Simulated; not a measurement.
**Pd-Ti stack of (111) layers: lattice stability ahead of a resistivity run**

The plan: relax Pd-Ti stack of (111) layers, check its phonons, and, if the lattice is stable, compute its Eliashberg function and ρ(T).

Main program and level: unnamed code; DFT LDA, scalar-relativistic, plane waves, PAW; PAW set soft_1.

## Step 1: Starting point

The cell holds 2 atoms: 1 Pd and 1 Ti. Cell: a = 2.923 Å, b = 2.923 Å, c = 13.386 Å, α = 90.0°, β = 90.0°, γ = 120.0°. Vacuum lies along c.

## Step 2: Rough relaxation

Large forces or a large pressure at the start call for a first relaxation with loose thresholds.

File input.yaml:

```yaml
crystal:
  lattice:
    - [2.92265, 0.0, 0.0]
    - [-1.46133, 2.53109, 0.0]
    - [0.0, 0.0, 13.38634]
  atoms:
    - { symbol: Pd, position: [0.0, 0.0, 0.41086669] }
    - { symbol: Ti, position: [0.33333333, 0.66666667, 0.58913331] }
  periodic: [true, true, false]
kpoints:
  mp_grid: { grid: [9, 9, 1] }
hamiltonian:
  xc: lda
  pseudopotentials: { kind: paw, paw: { folder: soft_1 }, xc_functional: pbe }
scf:
  occupations: { method: gaussian, width: 0.1 }
output:
  forces: true
  stress: true
  eigenvalues: true
relax:
  adjacent_minimum: "off"
  f_tol: 0.05
  max_steps: 80
  cell: { stress_2d_tol: 0.02 }
```

Run with:

```console
dft run input.yaml --threads 4 --pin off --max-ram 12288MiB --backend cpu --events-out ev --progress --plain --runs-dir out
```

Numbers of over 12 decimals in the logs are rounded to 6 here.

What it wrote:

```text
Warning: crystal.periodic: the lattice vector that does not repeat stood 0.000° off the slab's normal, 13.386 Å along it as the deck builds it. The run solves the slab on a vector along the normal, 28.573 Å long, with every atom where it was (on the deck's vector they left 11.00 Å outside them, and the widest stretch free of ions among them is 2.39 Å). A fractional position that the run reports is one of the run's ce [...]
The last accepted step is kept in <dir> (removed where the run ends without a failure and the disk answers)
crystal.periodic: the lattice vector that does not repeat stood 0.000° off the slab's normal, 13.386 Å along it as the deck builds it. The run solves the slab on a vector along the normal, 28.573 Å long, with every atom where it was (on the deck's vector they left 11.00 Å outside them, and the widest stretch free of ions among them is 2.39 Å). A fractional position that the run reports is one of the run's cell, which [...]
Engine: dft, aarch64-unknown-linux-gnu
Pseudopotentials: kind: paw
Pseudopotential: Pd, paw, valence charge 18, recommended cutoff 420 eV (normal), soft_1/Pd.paw
Pseudopotential: Ti, paw, valence charge 12, recommended cutoff 420 eV (normal), soft_1/Ti.paw
Functional definition: SPW92
  exchange = slater_x
  correlation = pw_c
Crystal: 2 atoms, lattice volume = 211.366 Å³
Basis set: ecut = 420 eV, 4091 PW (Γ)
Bands: 19, of which v1, the nominal top of the filled ones, is band 15 counted from 1 (14 counted from 0)
Symmetry: 6 space group operations
Space group: P3m1 (ITA 156), of the structure as read, at distance tolerance 6.0e-5 Å
k-points: 12 of 81 (time reversal used)
Non-local potential: Pd, projectors of the file, l = 0: 2, l = 1: 2, l = 2: 2, l = 3: 1
Non-local potential: Ti, projectors of the file, l = 0: 3, l = 1: 2, l = 2: 3, l = 3: 1
PAW form: soft (Blöchl's): semilocal exchange-correlation on the pseudo side does not see the compensation charge
PAW frozen core: Pd, regenerated for the run's functional, and the local potential with it (the file was generated under x = pbe(κ = 0.804, μ = 0.219515), c = pbe(β = 0.066725))
PAW frozen core: Ti, regenerated for the run's functional, and the local potential with it (the file was generated under x = pbe(κ = 0.804, μ = 0.219515), c = pbe(β = 0.066725))
PAW one-centre angular grid: Pd, 590 points (default); XC on 64 Gauss nodes
PAW one-centre angular grid: Ti, 590 points (default); XC on 64 Gauss nodes
Initial density: superposition of atomic densities (neutral atoms: chi_scale 0, normalization atom)
Initial wavefunctions: pseudopotential atomic-orbital guess
Functional: x = slater, c = lda
SCF iter   1: F=—  HF=-9302.763438 eV  |F-HF|=—  |Δ(HF+E_count)|=         —  Δρ=2.02e-1  dr2=4.78e2  ethr=3.10e-3  ⟨swp⟩=11.4  Hψ=1686  notcnv=0
preconditioner: auto → LDOS  [metal: Δε(μ)=0.094 eV  Ē_g=2.939 eV  σ=0.100 eV  W_gap=0.47  n_scr=16 (ndim 8)  ℏωp=9.6 eV  f_vac=0.756  D(μ)=4.19/eV (n_scr^D=16)  β→1.0]
SCF iter   2: F=—  HF=-9299.354098 eV  |F-HF|=—  |Δ(HF+E_count)|=    3.41e0  Δρ=1.09e-1  dr2=2.79e1  ethr=3.10e-3  ⟨swp⟩=5.3  Hψ=833  notcnv=0
SCF iter   3: F=—  HF=-9293.562714 eV  |F-HF|=—  |Δ(HF+E_count)|=    5.79e0  Δρ=2.76e-2  dr2=8.51e0  ethr=3.10e-3  ⟨swp⟩=3.8  Hψ=704  notcnv=0
SCF iter   4: F=—  HF=-9293.311823 eV  |F-HF|=—  |Δ(HF+E_count)|=   2.51e-1  Δρ=1.79e-2  dr2=2.53e0  ethr=3.10e-3  ⟨swp⟩=4.0  Hψ=568  notcnv=0
SCF iter   5: F=—  HF=-9293.235372 eV  |F-HF|=—  |Δ(HF+E_count)|=   7.65e-2  Δρ=6.26e-3  dr2=6.66e-1  ethr=3.10e-3  ⟨swp⟩=2.4  Hψ=347  notcnv=0
SCF iter   6: F=—  HF=-9293.212819 eV  |F-HF|=—  |Δ(HF+E_count)|=   2.26e-2  Δρ=3.88e-3  dr2=1.32e-1  ethr=2.22e-3  ⟨swp⟩=2.1  Hψ=392  notcnv=0
SCF iter   7: F=—  HF=-9293.205021 eV  |F-HF|=—  |Δ(HF+E_count)|=   7.80e-3  Δρ=1.16e-3  dr2=4.97e-3  ethr=4.39e-4  ⟨swp⟩=2.0  Hψ=344  notcnv=0
SCF iter   8: F=—  HF=-9293.204561 eV  |F-HF|=—  |Δ(HF+E_count)|=   4.60e-4  Δρ=8.16e-4  dr2=7.22e-3  ethr=1.66e-5  ⟨swp⟩=3.2  Hψ=418  notcnv=0
SCF iter   9: F=—  HF=-9293.204393 eV  |F-HF|=—  |Δ(HF+E_count)|=   1.68e-4  Δρ=2.88e-4  dr2=5.21e-4  ethr=1.66e-5  ⟨swp⟩=1.6  Hψ=264  notcnv=0
SCF iter  10: F=—  HF=-9293.204391 eV  |F-HF|=—  |Δ(HF+E_count)|=   1.97e-6  Δρ=9.85e-5  dr2=4.84e-5  ethr=1.74e-6  ⟨swp⟩=2.4  Hψ=345  notcnv=0
SCF iter  11: F=—  HF=-9293.204463 eV  |F-HF|=—  |Δ(HF+E_count)|=   7.15e-5  Δρ=4.00e-5  dr2=9.95e-6  ethr=1.61e-7  ⟨swp⟩=2.8  Hψ=373  notcnv=0
SCF iter  12: F=—  HF=-9293.204465 eV  |F-HF|=—  |Δ(HF+E_count)|=   2.35e-6  Δρ=1.51e-5  dr2=6.72e-7  ethr=3.32e-8  ⟨swp⟩=2.2  Hψ=315  notcnv=0
SCF iter  13: F=—  HF=-9293.204466 eV  |F-HF|=—  |Δ(HF+E_count)|=   5.59e-7  Δρ=9.31e-6  dr2=1.88e-7  ethr=2.24e-9  ⟨swp⟩=3.2  Hψ=447  notcnv=0
SCF iter  14: F=-9293.204466 eV  HF=-9293.204466 eV  |F-HF|=7.63e-9  |Δ(HF+E_count)|=   1.26e-7  Δρ=5.63e-6  dr2=8.20e-8  ethr=3.33e-10  ⟨swp⟩=10.2  Hψ=1305  notcnv=0
SCF 1 converged in 14 iterations: F = -9293.204466 eV  dr2 = 8.20e-8
  greatest PAW one-centre occupation: 0.999 electrons in one spin orbital (limit 2), on the Pd atom at site 0 (counted from 0), in its partial waves of l = 0
relax step   1: F+E_penalty+E_count = -9293.20446573 eV  Δ(F+E_penalty+E_count) = +0.000e0 eV  max|allowed force component| = 1.849e0 eV/Å  Δτ_max = 0.0000 Å  P = -11.796 N/m  Ω = 211.366 Å³  fix = [c, alpha, beta]  reactions: c -0.000 N/m  (14 SCF iters, dr2 threshold 1.00e-7 eV, accepted)
Crystal: 2 atoms, lattice volume = 203.208 Å³
Basis set: ecut = 420 eV, 3971 PW (Γ)
Initial density: handed on by an earlier stage of this run
Initial wavefunctions: those handed on with the density
SCF iter   1: F=—  HF=-9294.062024 eV  |F-HF|=—  |Δ(HF+E_count)|=         —  Δρ=2.36e-2  dr2=3.46e0  ethr=3.10e-3  ⟨swp⟩=10.3  Hψ=1532  notcnv=0
preconditioner: auto → LDOS  [metal: Δε(μ)=0.054 eV  Ē_g=3.910 eV  σ=0.100 eV  W_gap=0.28  n_scr=18 (ndim 8)  ℏωp=9.7 eV  f_vac=0.780  D(μ)=6.80/eV (n_scr^D=22)  β→1.0]
SCF iter   2: F=—  HF=-9293.876048 eV  |F-HF|=—  |Δ(HF+E_count)|=   1.86e-1  Δρ=9.17e-3  dr2=4.90e-1  ethr=3.10e-3  ⟨swp⟩=2.6  Hψ=489  notcnv=0
SCF iter   3: F=—  HF=-9293.876629 eV  |F-HF|=—  |Δ(HF+E_count)|=   5.81e-4  Δρ=6.52e-3  dr2=1.51e-1  ethr=1.63e-3  ⟨swp⟩=2.8  Hψ=420  notcnv=0
SCF iter   4: F=—  HF=-9293.852617 eV  |F-HF|=—  |Δ(HF+E_count)|=   2.40e-2  Δρ=1.68e-3  dr2=8.81e-3  ethr=5.02e-4  ⟨swp⟩=2.8  Hψ=453  notcnv=0
SCF iter   5: F=—  HF=-9293.852234 eV  |F-HF|=—  |Δ(HF+E_count)|=   3.83e-4  Δρ=5.42e-4  dr2=1.02e-3  ethr=2.94e-5  ⟨swp⟩=3.5  Hψ=459  notcnv=0
[...]
SCF iter   3: F=—  HF=-9293.943954 eV  |F-HF|=—  |Δ(HF+E_count)|=   1.12e-2  Δρ=3.78e-3  dr2=1.29e-1  ethr=1.11e-3  ⟨swp⟩=2.8  Hψ=382  notcnv=0
SCF iter   4: F=—  HF=-9293.938568 eV  |F-HF|=—  |Δ(HF+E_count)|=   5.39e-3  Δρ=7.07e-4  dr2=1.27e-3  ethr=4.30e-4  ⟨swp⟩=2.2  Hψ=357  notcnv=0
SCF iter   5: F=—  HF=-9293.939070 eV  |F-HF|=—  |Δ(HF+E_count)|=   5.01e-4  Δρ=3.61e-4  dr2=1.82e-4  ethr=4.25e-6  ⟨swp⟩=4.2  Hψ=568  notcnv=0
SCF iter   6: F=—  HF=-9293.939272 eV  |F-HF|=—  |Δ(HF+E_count)|=   2.02e-4  Δρ=1.16e-4  dr2=1.39e-5  ethr=6.07e-7  ⟨swp⟩=3.3  Hψ=460  notcnv=0
SCF iter   7: F=—  HF=-9293.939317 eV  |F-HF|=—  |Δ(HF+E_count)|=   4.59e-5  Δρ=4.94e-5  dr2=3.68e-6  ethr=4.63e-8  ⟨swp⟩=3.7  Hψ=503  notcnv=0
SCF iter   8: F=—  HF=-9293.939324 eV  |F-HF|=—  |Δ(HF+E_count)|=   7.11e-6  Δρ=1.97e-5  dr2=7.27e-7  ethr=1.23e-8  ⟨swp⟩=2.9  Hψ=395  notcnv=0
SCF iter   9: F=-9293.939327 eV  HF=-9293.939327 eV  |F-HF|=1.57e-9  |Δ(HF+E_count)|=   2.18e-6  Δρ=7.23e-6  dr2=1.63e-7  ethr=6.67e-10  ⟨swp⟩=12.2  Hψ=1372  notcnv=0
SCF 3 converged in 9 iterations: F = -9293.939327 eV  dr2 = 1.63e-7
relax step   3: F+E_penalty+E_count = -9293.93932667 eV  Δ(F+E_penalty+E_count) = -8.665e-2 eV  max|allowed force component| = 5.565e-1 eV/Å  Δτ_max = 0.0164 Å  P = -0.935 N/m  Ω = 191.030 Å³  energy of the carried Pulay correction = +4.431e-4 eV  fix = [c, alpha, beta]  reactions: c -0.000 N/m  (9 SCF iters, dr2 threshold 2.00e-7 eV, accepted)
[...]
relax step   4: F+E_penalty+E_count = -9293.96024011 eV  Δ(F+E_penalty+E_count) = -2.091e-2 eV  max|allowed force component| = 8.423e-2 eV/Å  Δτ_max = 0.0850 Å  P = +3.238 N/m  Ω = 176.083 Å³  energy of the carried Pulay correction = +7.984e-4 eV  fix = [c, alpha, beta]  reactions: c +0.000 N/m  (11 SCF iters, dr2 threshold 2.00e-7 eV, accepted)
[...]
relax step   5: F+E_penalty+E_count = -9293.98383161 eV  Δ(F+E_penalty+E_count) = -2.359e-2 eV  max|allowed force component| = 6.709e-3 eV/Å  Δτ_max = 0.0298 Å  P = -0.695 N/m  Ω = 184.853 Å³  energy of the carried Pulay correction = +5.867e-4 eV  fix = [c, alpha, beta]  reactions: c -0.000 N/m  (9 SCF iters, dr2 threshold 2.00e-7 eV, accepted)
[...]
relax step   6: F+E_penalty+E_count = -9293.98528339 eV  Δ(F+E_penalty+E_count) = -1.452e-3 eV  max|allowed force component| = 3.637e-3 eV/Å  Δτ_max = 0.0049 Å  P = -0.039 N/m  Ω = 183.176 Å³  energy of the carried Pulay correction = +6.264e-4 eV  fix = [c, alpha, beta]  reactions: c -0.000 N/m  (7 SCF iters, dr2 threshold 2.00e-7 eV, accepted)
[...]
relax step   7: F+E_penalty+E_count = -9293.98529303 eV  Δ(F+E_penalty+E_count) = -9.640e-6 eV  max|allowed force component| = 3.192e-4 eV/Å  Δτ_max = 0.0005 Å  P = -0.000 N/m  Ω = 183.063 Å³  energy of the carried Pulay correction = +6.291e-4 eV  fix = [c, alpha, beta]  reactions: c -0.000 N/m  (7 SCF iters, dr2 threshold 2.51e-9 eV, accepted)
Initial wavefunctions: pseudopotential atomic-orbital guess (no wavefunctions were taken with the density)
iter 1 solved again at ethr=3.29e-7 eV; its pass at ethr=3.10e-3 eV (dr2=9.88e-5 eV) is discarded
SCF iter   1: F=—  HF=-9293.984338 eV  |F-HF|=—  |Δ(HF+E_count)|=         —  Δρ=7.55e-5  dr2=1.41e-6  ethr=3.29e-7  ⟨swp⟩=5.7  Hψ=2718  notcnv=0
preconditioner: auto → LDOS  [metal: Δε(μ)=0.057 eV  Ē_g=4.549 eV  σ=0.100 eV  W_gap=0.31  n_scr=18 (ndim 8)  ℏωp=10.3 eV  f_vac=0.772  D(μ)=5.52/eV (n_scr^D=20)  β→1.0]
SCF iter   2: F=—  HF=-9293.984338 eV  |F-HF|=—  |Δ(HF+E_count)|=   1.06e-7  Δρ=2.32e-5  dr2=7.50e-7  ethr=4.69e-9  ⟨swp⟩=4.0  Hψ=556  notcnv=0
SCF iter   3: F=—  HF=-9293.984338 eV  |F-HF|=—  |Δ(HF+E_count)|=   1.40e-7  Δρ=1.20e-5  dr2=2.40e-7  ethr=2.50e-9  ⟨swp⟩=2.9  Hψ=479  notcnv=0
SCF iter   4: F=—  HF=-9293.984338 eV  |F-HF|=—  |Δ(HF+E_count)|=   7.28e-8  Δρ=4.11e-6  dr2=2.75e-8  ethr=7.99e-10  ⟨swp⟩=3.8  Hψ=467  notcnv=0
SCF iter   5: F=—  HF=-9293.984338 eV  |F-HF|=—  |Δ(HF+E_count)|=   1.35e-8  Δρ=9.89e-7  dr2=2.08e-9  ethr=9.17e-11  ⟨swp⟩=2.5  Hψ=429  notcnv=0
SCF iter   6: F=—  HF=-9293.984338 eV  |F-HF|=—  |Δ(HF+E_count)|=   2.76e-9  Δρ=3.45e-7  dr2=4.02e-10  ethr=6.94e-12  ⟨swp⟩=3.1  Hψ=419  notcnv=0
SCF iter   7: F=—  HF=-9293.984338 eV  |F-HF|=—  |Δ(HF+E_count)|=  3.82e-10  Δρ=6.72e-8  dr2=8.96e-12  ethr=1.34e-12  ⟨swp⟩=3.6  Hψ=453  notcnv=0
SCF iter   8: F=—  HF=-9293.984338 eV  |F-HF|=—  |Δ(HF+E_count)|=  8.19e-11  Δρ=2.85e-8  dr2=2.17e-12  ethr=1.00e-12  ⟨swp⟩=13.8  Hψ=1675  notcnv=0
SCF iter   9: F=-9293.984338 eV  HF=-9293.984338 eV  |F-HF|=1.82e-11  |Δ(HF+E_count)|=  7.46e-11  Δρ=1.43e-8  dr2=6.22e-13  ethr=1.00e-12  ⟨swp⟩=7.0  Hψ=1047  notcnv=0
SCF 8 converged in 9 iterations: F = -9293.984338 eV  dr2 = 6.22e-13
relax step   8: F+E_penalty+E_count = -9293.98433813 eV  Δ(F+E_penalty+E_count) = +9.549e-4 eV  max|allowed force component| = 6.396e-4 eV/Å  Δτ_max = 0.0000 Å  P = +0.008 N/m  Ω = 183.063 Å³  fix = [c, alpha, beta]  reactions: c +0.000 N/m  stress off target by 8.31e-3 N/m on what of the cell is left free  SCF on the basis re-selected at this cell (its energy is not comparable with the rows above)  (9 SCF iters)
basis re-selected at this cell: Δ(F+E_penalty+E_count) = +9.549e-4 eV, ΔP = +0.009 N/m vs the last step (what re-selecting the basis moved, of the pressure what is left beyond the Pulay correction that the steps carried, after the strain that the cell walked since its last selection, with what the two solves' SCF thresholds leave and, on support functions, any second-order correction that the steps lacked; it is no m [...]
SCF converged after 9 iterations
Free energy (F): -9293.984338 eV
Harris-Foulkes:  -9293.984338 eV  (|F-HF|=1.82e-11)
Internal energy: -9293.956752 eV  (E = F + TS)
E sigma→0 (E₀):  -9293.970545 eV
Entropy (-TS):   -0.027586 eV (-13.793 meV/atom)
Fermi energy:    -4.705898 eV
--- Per-component energies (eV) ---
  E_band       = -958.661511
  E_kinetic    = 734.452328
  E_local      = -77472.209281  (includes V_loc(G=0)·N_el)
  E_nonlocal   = 441.617314
  E_hartree    = 38131.899721
  E_xc         = -253.044822
  E_vxc        = -320.197679  (∫ρ·V_xc dr)
  E_paw        = -4678.140224  (= ΣΔE_a)
  E_vpaw       = -606.123724  (= ΣTr[D̂ρ^β])
  E_aug_tail   = 0.000115  (compensation charges beyond the density's cutoff)
  E_ewald      = 33800.461412
  E_core_change = 1.006685  (= ΣΔE_core)
  E_smearing   = -0.027586  (= −TS)
  E_closure    = -0.000000  (closes the sum)
  Σ components = -9293.984338   (vs F -9293.984338, Δ=0.00e0)
--- Forces (eV/Å), atoms counted from 1 ---
  atom   1  Pd    -0.00000000    -0.00000000    -0.00074758
  atom   2  Ti     0.00000000     0.00000000     0.00053153
  max |Σ_I F_I| component: 2.16e-4 eV/Å
--- 2D stress c σ (N/m, compression-positive) ---
        0.008312      -0.000000      -0.000000
       -0.000000       0.008312      -0.000000
       -0.000000      -0.000000       0.000000
  P = ½ c Tr σ = 0.0083 N/m
--- Band table (eV; the first three rows and the last of 12) ---
  k-point 0: bands = [... 11 lower, -7.8867, -6.7435, -6.4593, -6.4593, -4.9784, -3.8981, -3.5603, -3.5603]
  k-point 1: bands = [... 11 lower, -7.6181, -7.1085, -6.5142, -6.4053, -4.7740, -3.9807, -3.5310, -3.2802]
  k-point 2: bands = [... 11 lower, -7.7038, -6.9186, -6.6292, -6.0403, -4.6530, -4.1391, -3.0343, -2.4946]
  k-point 11: bands = [... 11 lower, -7.8862, -7.8280, -4.5798, -4.5595, -3.8731, -3.6297, -2.3287, 2.5193]
--- Relaxed structure (7 steps of the walk, 7 accepted, 1 SCFs on fresh bases) ---
  F+E_penalty+E_count = -9293.98433813 eV   max|allowed force component| = 6.396e-4 eV/Å   (the final SCF, on the basis selected at the relaxed cell)
  cell:  # Å, volume = 183.0633 Å³
    - [2.719943, 2.6865340022378934e-6, 0]
    - [-1.359974, 2.355539, 0]
    - [0, 0, 28.572675]
  atoms:
    - { symbol: Pd, position: [-2.0412107232486585e-17, 1.850371483160347e-17, 0.197766] }
    - { symbol: Ti, position: [0.333333, 0.666667, 0.270735] }
```

Wall time 15 s (4 threads of Arm Neoverse V1, shared host); peak memory 0.44 GiB; 55 s of CPU time.

Relaxation path:

```
step  energy less that of the first step (eV)  largest force component (eV/Å)  volume (Å³)
   1                                   0.0000                          1.8487       211.37
   2                                  -0.6482                          0.3324       203.21
   3                                  -0.7349                          0.5565       191.03
   4                                  -0.7558                          0.0842       176.08
   5                                  -0.7794                          0.0067       184.85
   6                                  -0.7808                          0.0036       183.18
   7                                  -0.7808                          0.0003       183.06
  8*                                  -0.7799                          0.0006       183.06
```

Relaxation steps marked * repeat the geometry before them on a plane-wave basis chosen anew for their cell, so energy and pressure can jump there.

The run keeps the 6 symmetry operations that it works with, so distortions that break them were not tested.

```
cell as run  before  after  change
      a (Å)   2.923  2.720  -6.9 %
      b (Å)   2.923  2.720  -6.9 %
```

The atoms that moved most (Å, along periodic axes as changes of fractional coordinates times the final cell, across vacuum about the mean position):

```
atom     dx     dy      dz  length
 Pd1  0.000  0.000   0.151   0.151
 Ti2  0.000  0.000  -0.151   0.151
```

Final coordinates:

```cif
data_structure
_symmetry_space_group_name_H-M 'P 1'
_symmetry_Int_Tables_number 1
_cell_length_a 2.7199
_cell_length_b 2.7199
_cell_length_c 28.5727
_cell_angle_alpha 90.000
_cell_angle_beta 90.000
_cell_angle_gamma 120.000
_cell_volume 183.06
loop_
_atom_site_label
_atom_site_type_symbol
_atom_site_fract_x
_atom_site_fract_y
_atom_site_fract_z
_atom_site_occupancy
Pd1 Pd 0.00000 0.00000 0.19777 1
Ti2 Ti 0.33333 0.66667 0.27074 1
```

Numbers from this step:

| Quantity | Value |
| --- | --- |
| metallic on mesh | yes |
| gap on the k-mesh | 0 eV |

The relaxation ends with a largest force component of 6.4e-4 eV/Å.

## Step 3: Relaxation

Lattice constant and positions set the bands and the force constants, so the cell is relaxed first.

input.yaml, the sections that differ from step 2:

```yaml
crystal:
  lattice:
    - [2.7199432806, 2.6865e-06, 0.0]
    - [-1.3599739669, 2.3555386345, 0.0]
    - [0.0, 0.0, 28.5726751719]
  atoms:
    - { symbol: Pd, position: [0.0, 0.0, 0.1977664186] }
    - { symbol: Ti, position: [0.3333333333, 0.6666666667, 0.2707350402] }
  periodic: [true, true, false]
kpoints:
  mp_grid: { grid: [12, 12, 1] }
relax:
  adjacent_minimum: "off"
  f_tol: 0.005
  max_steps: 80
  cell: { stress_2d_tol: 0.02 }
# hamiltonian, scf, output: as in step 2
```

What it wrote:

```text
[the first part of the log is left out]
  E_xc         = -253.011697
  E_vxc        = -320.154398  (∫ρ·V_xc dr)
  E_paw        = -4678.128126  (= ΣΔE_a)
  E_vpaw       = -606.093086  (= ΣTr[D̂ρ^β])
  E_aug_tail   = 0.000117  (compensation charges beyond the density's cutoff)
  E_ewald      = 33661.652320
  E_core_change = 1.006685  (= ΣΔE_core)
  E_smearing   = -0.028497  (= −TS)
  E_closure    = -0.000000  (closes the sum)
  Σ components = -9293.964406   (vs F -9293.964406, Δ=0.00e0)
--- Forces (eV/Å), atoms counted from 1 ---
[...]
0.013041      -0.000000      -0.000000
        0.000000       0.013041       0.000000
       -0.000000       0.000000       0.000000
  P = ½ c Tr σ = 0.0130 N/m
--- Band table (eV; the first three rows and the last of 19) ---
[...]
--- Relaxed structure (3 steps of the walk, 3 accepted, 1 SCFs on fresh bases) ---
[...]
cell:  # Å, volume = 183.9225 Å³
    - [2.726319, 2.692810707574137e-6, 0]
    - [-1.363162, 2.361060, 0]
    - [0, 0, 28.5726751719]
  atoms:
    - { symbol: Pd, position: [0, -3.700743415524895e-17, 0.197950] }
    - { symbol: Ti, position: [0.333333, 0.666667, 0.270551] }
```

Elapsed: 9.4 s, on 4 threads; peak memory 0.45 GiB; 35 s of CPU time.

Relaxation path:

```
step  energy less that of the first step (eV)  largest force component (eV/Å)  volume (Å³)
   1                                   0.0000                          0.0288       183.06
   2                                  -0.0003                          0.0143       183.52
   3                                  -0.0003                          0.0012       183.92
   4                                  -0.0003                          0.0013       183.92
```

The log counts 1 steps on a newly chosen plane-wave basis, not all of them marked here; energy and pressure can jump at such steps.

```
cell as run  before  after  change
      a (Å)   2.720  2.726  +0.2 %
      b (Å)   2.720  2.726  +0.2 %
```

Final coordinates:

```
Pd Ti
1.0
     2.72632    0.00000    0.00000
    -1.36316    2.36106    0.00000
     0.00000    0.00000   28.57268
Pd Ti
1 1
Direct
  0.00000 0.00000 0.19795
  0.33333 0.66667 0.27055
```

[end of part 1 of 3]

[Logs are printed without paths, hosts, clocks, repeated set-up lines and the standing remarks that a program may print on its own settings, such as how far it seeks lower states.]

[Hosts, paths, dates, database ids (printed as entryN), source tags and the programs' standing remarks are cut or masked in the printed files.]
